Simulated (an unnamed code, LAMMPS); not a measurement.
# How settings change the result for aqueous K+ and SO4 2-, 1.1 mol of salt per kg of water at 280 K (154 atoms), part 4 of 4

Aim: see how far forces, energy, pressure and gap of aqueous K+ and SO4 2-, 1.1 mol of salt per kg of water at 280 K (154 atoms) move when the settings change, and what each change costs. A setting counts as converged where the r.m.s. difference of forces stays under 1 % of the r.m.s. force.

unnamed code; Kohn-Sham DFT, PBE+D4, PAW (set soft_2), plane waves.

The cell: 53 O, 1 S, 98 H and 2 K. The network of contacts between molecules at the start is that of the classical potential that made the cell. The concentration wasn't checked against solubility and may exceed it. The density was typed from a rule of thumb and may lie off the real one at this temperature. Only the Γ point is sampled, in a cell whose shortest periodic width is 12 Å.

So far. Step 11 (Charge +1 (smearing 0.025 eV, spin polarised)): Forces differ from the reference by 57 meV/Å r.m.s., 9.9 % of their size. It took 71 s and 39 cycles; the reference's time can't be set against it, since the two runs asked for unlike analyses. The charged cell sits on a uniform background, and 6 levels, counted over both spins, are partly filled, with a moment of 0.92 μB; smearing, self-interaction or a start without moments can each leave the charge so.

**14. What the reference run shows**

With the settings judged, the reference run is read for its physics.

Length of the force by element:

| element | coordination | atoms | mean length of the force (eV/Å) | spread | least | most |
| --- | --- | --- | --- | --- | --- | --- |
| H | all | 98 | 0.939 | 0.332 | 0.273 | 1.61 |
| K | all | 2 | 0.483 | 0.164 | 0.318 | 0.647 |
| O | all | 53 | 0.795 | 0.635 | 0.0771 | 3.27 |
| S | all | 1 | 1.36 | 0 | 1.36 | 1.36 |

Löwdin charges by element (they lack the spilled electrons, 0.032 e an atom on average):

| element | coordination | atoms | mean charge (e) | spread | least | most |
| --- | --- | --- | --- | --- | --- | --- |
| H | all | 98 | 0.388 | 0.0102 | 0.357 | 0.413 |
| K | all | 2 | 0.844 | 0.0058 | 0.838 | 0.850 |
| O | all | 53 | -0.704 | 0.0347 | -0.810 | -0.625 |
| S | all | 1 | 2.56 | 0 | 2.56 | 2.56 |

Density of states as counts of states in windows of 1 eV (from the Fermi level), total and the larger projections:

| from (eV) | to (eV) | total | O p | H s | O s |
| --- | --- | --- | --- | --- | --- |
| -18 | -14 | 0.0 | 0.0 | 0.0 | 0.0 |
| -14 | -13 | 4.5 | 0.0 | 0.0 | 0.0 |
| -13 | -12 | 7.5 | 0.1 | 0.0 | 0.0 |
| -12 | -11 | 2.0 | 0.9 | 0.3 | 0.6 |
| -11 | -10 | 1.7 | 1.1 | 0.5 | 0.0 |
| -10 | -9 | 46.5 | 31.7 | 13.4 | 0.4 |
| -9 | -8 | 48.2 | 33.4 | 13.1 | 0.7 |
| -8 | -7 | 7.5 | 5.2 | 1.6 | 0.4 |
| -7 | -6 | 19.8 | 15.5 | 2.1 | 2.0 |
| -6 | -5 | 41.4 | 34.2 | 3.0 | 3.5 |
| -5 | -4 | 40.4 | 35.4 | 1.5 | 2.8 |
| -4 | -3 | 64.7 | 62.9 | 0.4 | 0.6 |
| -3 | -2 | 44.2 | 43.5 | 0.2 | 0.1 |
| -2 | -1 | 1.4 | 1.4 | 0.0 | 0.0 |
| -1 | 1 | 0.0 | 0.0 | 0.0 | 0.0 |
| 1 | 2 | 0.8 | 0.0 | 0.5 | 0.2 |
| 2 | 3 | 1.2 | 0.0 | 0.7 | 0.3 |
| 3 | 4 | 11.4 | 1.1 | 6.5 | 1.9 |
| 4 | 5 | 18.1 | 1.7 | 9.8 | 2.5 |

Between -26 and -18 eV lie 104 more states.

The levels nearest the highest filled one (over half full), pooled over k-points and spins:

| level less the highest filled one (eV) | occupation |
| --- | --- |
| -0.568 | 2 |
| -0.546 | 2 |
| -0.512 | 2 |
| -0.406 | 2 |
| -0.146 | 2 |
| 0 | 2 |
| 3.99 | 0 |
| 5.28 | 0 |
| 5.34 | 0 |
| 5.45 | 0 |
| 5.57 | 0 |
| 5.69 | 0 |

Electrostatic potential energy in the ac plane at fractional y = 0.263, with atoms of O and H and K within 0.2 Å of it. With pseudopotentials it is smooth inside the atoms' cores, unlike the true potential.

Values in eV, 13 rows by 16 columns, each cell a mean:
```
  6   6   5   5   4   2   2   3   3  -8 -35 -17   1   5   5   5
  6   6   5   5   4   4   4   4   3   3  -1   1   3   5   5   6
  6   6   4   1   0   3   4   4   0  -9   1   4   4   4   5   5
  4   5  -7 -21 -20   1   4   5 -10 -35  -7  -1   2   5   5   4
 -6  -1   3   2   3   3   4   5   3  -1   2  -6  -5   2   4   0
-35 -22   1   4   3   2   4   4   0   1   4   5   5   5   3 -16
-23 -11   3   3  -7  -6   4   4  -2   1   4   5   6   5   3  -7
  2   3   5  -3 -26  -3   4   4  -5  -3   4   5   5   5   4   3
  4   5   5   3 -13  -7   4   4   4  -3 -25  -7   3  -3 -22  -2
  5   5   5   3  -5   1   5   5   5   0 -19 -23  -6  -6 -30  -4
  5   5   5   3 -21  -7   4   5   5   5   4   3   3   2 -11   1
  6   5   5   5   4   3   4   5   4   4   5   5   4   4   5   5
  6   6   5   5   4   2   2   3   2   2  -6   2   4   5   5   6
```
Columns run along a (11.5 Å; values clipped at the 3rd and 97th percentile), rows up along c (11.5 Å). Atoms in or near the plane, at fractional coordinates: O at (0.65, 0.96), O at (0.58, 0.73), O at (0.89, 0.30), H at (0.27, 0.73), O at (0.65, 0.31), H at (0.73, 0.27), H at (0.30, 0.36), K at (0.03, 0.55).

ELF in the ac plane at fractional y = 0.263, with atoms of O and H and K within 0.2 Å of it. It is the smooth field of the valence electrons, not physical close to the nuclei.

Values, 13 rows by 16 columns, each cell a mean:
```
0.05 0.01 0.00 0.00 0.01 0.11 0.15 0.07 0.12 0.78 0.66 0.80 0.35 0.01 0.02 0.08
0.00 0.01 0.03 0.03 0.01 0.02 0.04 0.04 0.04 0.32 0.51 0.40 0.09 0.02 0.01 0.01
0.00 0.18 0.54 0.51 0.45 0.10 0.01 0.08 0.39 0.49 0.32 0.04 0.01 0.02 0.01 0.01
0.01 0.39 0.86 0.80 0.93 0.43 0.01 0.33 0.81 0.67 0.64 0.27 0.34 0.33 0.09 0.00
0.52 0.25 0.41 0.44 0.24 0.06 0.01 0.08 0.37 0.51 0.25 0.60 0.73 0.77 0.23 0.25
0.77 0.80 0.15 0.04 0.15 0.23 0.09 0.38 0.57 0.31 0.02 0.24 0.66 0.59 0.11 0.75
0.81 0.65 0.13 0.60 0.73 0.74 0.15 0.64 0.70 0.43 0.04 0.02 0.11 0.06 0.06 0.59
0.12 0.06 0.27 0.77 0.80 0.55 0.06 0.20 0.57 0.36 0.34 0.28 0.02 0.14 0.18 0.09
0.18 0.01 0.04 0.17 0.56 0.48 0.05 0.01 0.09 0.62 0.77 0.70 0.18 0.72 0.71 0.64
0.17 0.01 0.02 0.27 0.61 0.62 0.20 0.00 0.10 0.69 0.75 0.88 0.39 0.66 0.72 0.66
0.05 0.01 0.07 0.60 0.83 0.68 0.17 0.03 0.02 0.11 0.26 0.24 0.07 0.23 0.60 0.27
0.50 0.09 0.01 0.15 0.34 0.19 0.04 0.10 0.11 0.04 0.10 0.06 0.01 0.02 0.28 0.64
0.49 0.09 0.00 0.01 0.01 0.06 0.06 0.02 0.07 0.43 0.74 0.47 0.10 0.01 0.24 0.62
```
Columns run along a (11.5 Å), rows up along c (11.5 Å). Atoms in or near the plane, at fractional coordinates: O at (0.65, 0.96), O at (0.58, 0.73), O at (0.89, 0.30), H at (0.27, 0.73), O at (0.65, 0.31), H at (0.73, 0.27), H at (0.30, 0.36), K at (0.03, 0.55).

Mean Löwdin charges: H +0.39, K +0.84, O -0.70, S +2.56 e (they miss 1.1 % of the electrons, so they add up to more than the cell's charge). The largest share in the top eV of filled states is O p (99 % of the projected weight), and in the lowest eV of empty states H s (62 % of the projected weight).

**15. Distances and neighbours**

Bonds and neighbours are counted at the geometry of the runs.

Density 1.15 g/cm³, 9.928 Å³ an atom.

g(r), total and by pair (bins of 0.2 Å):

| r (Å) | total | H-H | H-O | H-K | H-S | O-O | O-K |
| --- | --- | --- | --- | --- | --- | --- | --- |
| 0.90 | 2.81 | 0.00 | 6.40 | 0.00 | 0.00 | 0.00 | 0.00 |
| 1.10 | 2.25 | 0.00 | 5.15 | 0.00 | 0.00 | 0.00 | 0.00 |
| 1.30 | 0.00 | 0.00 | 0.00 | 0.00 | 0.00 | 0.00 | 0.00 |
| 1.50 | 0.18 | 0.00 | 0.19 | 0.00 | 0.00 | 0.00 | 0.00 |
| 1.70 | 1.51 | 2.48 | 1.15 | 0.00 | 0.00 | 0.00 | 0.00 |
| 1.90 | 0.55 | 0.17 | 1.10 | 0.00 | 0.00 | 0.00 | 0.00 |
| 2.10 | 0.52 | 0.85 | 0.41 | 0.00 | 0.00 | 0.00 | 0.00 |
| 2.30 | 0.72 | 1.34 | 0.30 | 0.00 | 0.00 | 0.39 | 0.00 |
| 2.50 | 0.59 | 1.11 | 0.17 | 0.47 | 2.07 | 0.34 | 0.00 |
| 2.70 | 0.93 | 1.14 | 0.37 | 0.00 | 2.51 | 2.12 | 3.90 |
| 2.90 | 0.97 | 0.67 | 0.82 | 1.80 | 3.00 | 2.17 | 3.38 |
| 3.10 | 1.10 | 0.74 | 1.47 | 0.65 | 0.64 | 1.07 | 0.60 |
| 3.30 | 1.13 | 0.84 | 1.48 | 1.93 | 0.56 | 0.72 | 2.62 |
| 3.50 | 1.15 | 1.02 | 1.39 | 1.79 | 0.00 | 0.67 | 0.45 |
| 3.70 | 1.13 | 1.09 | 1.12 | 2.26 | 2.25 | 1.04 | 0.00 |
| 3.90 | 1.09 | 1.27 | 0.98 | 0.62 | 1.21 | 1.09 | 0.00 |
| 4.10 | 1.15 | 1.22 | 1.09 | 0.90 | 0.72 | 1.21 | 1.71 |
| 4.30 | 0.95 | 0.96 | 0.93 | 0.85 | 0.99 | 1.10 | 0.62 |
| 4.50 | 1.02 | 1.06 | 0.98 | 1.08 | 0.30 | 1.02 | 1.71 |
| 4.70 | 1.01 | 0.99 | 0.97 | 0.70 | 1.38 | 1.26 | 0.79 |
| 4.90 | 0.93 | 0.93 | 0.97 | 0.91 | 0.52 | 0.84 | 1.18 |
| 5.10 | 0.94 | 0.91 | 0.97 | 0.35 | 1.45 | 1.00 | 1.11 |
| 5.30 | 0.95 | 0.99 | 0.94 | 1.33 | 1.10 | 0.86 | 0.60 |
| 5.50 | 1.01 | 1.01 | 1.05 | 1.02 | 1.23 | 0.80 | 1.13 |
| 5.70 | 0.99 | 0.97 | 1.01 | 1.73 | 0.38 | 0.92 | 1.24 |

Bonds by pair of elements; cutoffs follow the first minimum of g(r), held within bounds set by covalent radii, and pairs that aren't listed don't count as bonded:

| pair A-B | cutoff (Å) | bonds | mean length (Å) | spread (Å) | shortest (Å) | B about A | A about B |
| --- | --- | --- | --- | --- | --- | --- | --- |
| H-O | 1.21 | 98 | 1 | 0 | 1 | 1 | 1.85 |
| O-K | 3.15 | 11 | 2.84 | 0.131 | 2.65 | 0.208 | 5.5 |
| O-S | 1.88 | 4 | 1.44 | 0.003 | 1.44 | 0.075 | 4 |

The cutoff for O-K falls short of the minimum of g(r), so counts run low and odd coordinations can be artefacts.

How many atoms have how many bonded neighbours:

| element | mean | 1 | 2 | 3 | 4 | 5 | 6 |
| --- | --- | --- | --- | --- | --- | --- | --- |
| H | 1 | 98 | 0 | 0 | 0 | 0 | 0 |
| K | 5.5 | 0 | 0 | 0 | 0 | 1 | 1 |
| O | 2.13 | 2 | 42 | 9 | 0 | 0 | 0 |
| S | 4 | 0 | 0 | 0 | 1 | 0 | 0 |

Hydrogen bonds between water molecules (O–O under 3.5 Å, H–O···O angle under 30°):

| hydrogen bonds to other water | molecules |
| --- | --- |
| 0 | 0 |
| 1 | 2 |
| 2 | 6 |
| 3 | 24 |
| 4 | 15 |
| 5 | 2 |

First shells of the ions:

| ion | count | shell | mean number |
| --- | --- | --- | --- |
| K | 2 | water O within 3.6 A | 7 |

The 49 water molecules hold 3.18 hydrogen bonds each to other water on average, with a mean O–O distance of 2.85 Å. Ion shells in this frame: K 7.0 (water O within 3.6 Å).

The surroundings of O6, picked at random, nearest first, numbered as they follow in the input and with coordinates relative to it.

| atom | x | y | z | distance (Å) | bonds | Löwdin charge (e) | Fx | Fy | Fz (eV/Å) |
| --- | --- | --- | --- | --- | --- | --- | --- | --- | --- |
| O6 | 0.00 | 0.00 | 0.00 | 0.00 | 2 | -0.69 | 0.32 | -0.31 | -0.55 |
| H7 | -0.99 | -0.04 | 0.14 | 1.00 | 1 | 0.39 | 0.70 | -0.25 | -0.53 |
| H8 | 0.23 | -0.41 | -0.88 | 1.00 | 1 | 0.40 | -0.49 | 0.53 | 1.24 |
| H82 | 0.66 | 0.74 | 1.40 | 1.72 | 1 | 0.39 | 0.61 | -0.04 | 0.12 |
| H113 | -1.20 | 1.45 | -1.30 | 2.29 | 1 | 0.39 | -0.10 | 1.33 | 0.33 |
| O5 | -2.47 | -0.18 | -0.34 | 2.50 | 1 | -0.81 | 2.75 | -1.40 | 1.09 |
| O81 | 1.15 | 1.26 | 2.10 | 2.71 | 2 | -0.69 | -0.25 | -0.68 | 0.46 |
| H40 | -1.88 | -1.93 | -1.02 | 2.88 | 1 | 0.39 | 0.26 | -0.37 | -0.78 |
| O111 | -1.29 | 2.41 | -1.55 | 3.14 | 3 | -0.67 | -0.19 | -0.34 | 0.01 |
| H13 | 3.01 | -0.68 | -0.88 | 3.21 | 1 | 0.39 | 0.25 | 0.61 | 0.07 |
| H83 | 1.60 | 0.62 | 2.73 | 3.22 | 1 | 0.39 | -0.19 | 0.54 | -0.43 |
| H94 | 1.94 | -0.10 | -2.58 | 3.23 | 1 | 0.37 | 0.02 | 0.20 | -0.61 |
| H14 | 2.98 | 0.95 | -0.84 | 3.24 | 1 | 0.40 | -0.04 | -0.45 | -0.16 |

The column of bonds counts only the pairs H-O within 1.21 Å, O-K within 3.15 Å, O-S within 1.88 Å; other neighbours, such as metal atoms beside each other in a compound, aren't counted, and periodic images can show an atom twice.

**16. Results**

```
free energy per atom                             : -231.3885 eV/atom
pressure                                         : -1.699 GPa
r.m.s. force component                           : 0.5782 eV/Å
gap (highest filled to lowest empty level) : 3.989 eV
wall time of the 9 DFT runs                      : 11 min
```

Tightening the reference moves its forces by 1.0 % with a cutoff of 500 eV, so it isn't converged in the basis. No finished run tests a denser k-mesh on its own, so convergence there is open. Of the other numerical variants, support functions medium (2.1 %), support functions low (2.2 %) and cutoff 250 eV (26 %) lie over 1 %. Functional revPBE+D4 (9.8 %) is in doubt, since the dispersion model switches parameters near this geometry. The change to dispersion D3(BJ) moves the forces by 5.8 meV/Å r.m.s. (1.0 %). Left aside here: functional revPBE+D4 (57 meV/Å). At 154 atoms the fastest of the runs at a preset level, support functions low, takes roughly 5.7 times the time of plane waves (whose run also made extra analyses, so the like-for-like ratio is larger), in 11 SCF cycles against 9. Differences between support functions and plane waves include what basis error the plane-wave run still has.

In the run with charge +1 (smearing 0.025 eV, spin polarised): the moment of 0.92 μB falls short of a whole electron because smearing spreads the odd electron over both spins. In the reference run: filled and empty levels are parted by 3.99 eV (at Γ alone); a semilocal functional tends to put such gaps too low. In a disordered cell it changes from sample to sample and from frame to frame. The 49 water molecules hold 3.18 hydrogen bonds each to other water on average, with a mean O–O distance of 2.85 Å.

What to keep in mind: In the spin-polarised runs the search for a state of lower energy was switched off. The force components of 0.58 eV/Å r.m.s. come partly from thermal motion and partly from the difference between the classical potential and DFT, above all in bond lengths inside molecules. The program warns that the dispersion model switches its C6 values near this geometry, which can put artefacts into forces and pressure. The pressure of -1.7 GPa is that of one thermal frame, in which the classical model's bond lengths enter as well as the volume, without the kinetic term and with the strain of bonds inside molecules. Charged cells carry a uniform neutralising background, with no correction for images.

Wall times in the study that this comes from, which may hold more runs than are used here (K2H98SO53, 154 atoms), on shared hosts:

| program | run | level | charge | k-mesh | cutoff | hardware | wall time |
| --- | --- | --- | --- | --- | --- | --- | --- |
| unnamed code | SCF and DOS | PBE+D4 | 0 | 1×1×1 | 420 eV | 4 threads of Arm Neoverse V2 | 24 s |
| unnamed code | SCF and DOS | revPBE+D4 | 0 | 1×1×1 | 420 eV | 4 threads of Arm Neoverse V2 | 23 s |
| unnamed code | SCF and DOS | PBE+D4, low-accuracy support functions | 0 | 1×1×1 | 420 eV | 4 threads of Arm Neoverse V2 | 2.3 min |
| unnamed code | SCF and DOS | PBE+D4 | 0 | 1×1×1 | 500 eV | 4 threads of Arm Neoverse V2 | 29 s |
| unnamed code | SCF and DOS | PBE+D4, medium-accuracy support functions | 0 | 1×1×1 | 464 eV | 4 threads of Arm Neoverse V2 | 2.5 min |
| unnamed code | SCF and DOS (altered settings) | PBE+D4 | 0 | 1×1×1 | 250 eV | 4 threads of Arm Neoverse V2 | 15 s |
| unnamed code | SCF and DOS | PBE+D3(BJ) | 0 | 1×1×1 | 420 eV | 4 threads of Arm Neoverse V2 | 21 s |
| unnamed code | SCF and DOS | PBE+D4, spin-polarised | +1 | 1×1×1 | 420 eV | 4 threads of Arm Neoverse V2 | 71 s |

[Logs are printed without paths, hosts, clocks, repeated set-up lines and the standing remarks that a program may print on its own settings, such as how far it seeks lower states.]

[Hosts, paths, dates, database ids (printed as entryN), source tags and the programs' standing remarks are cut or masked in the printed files.]
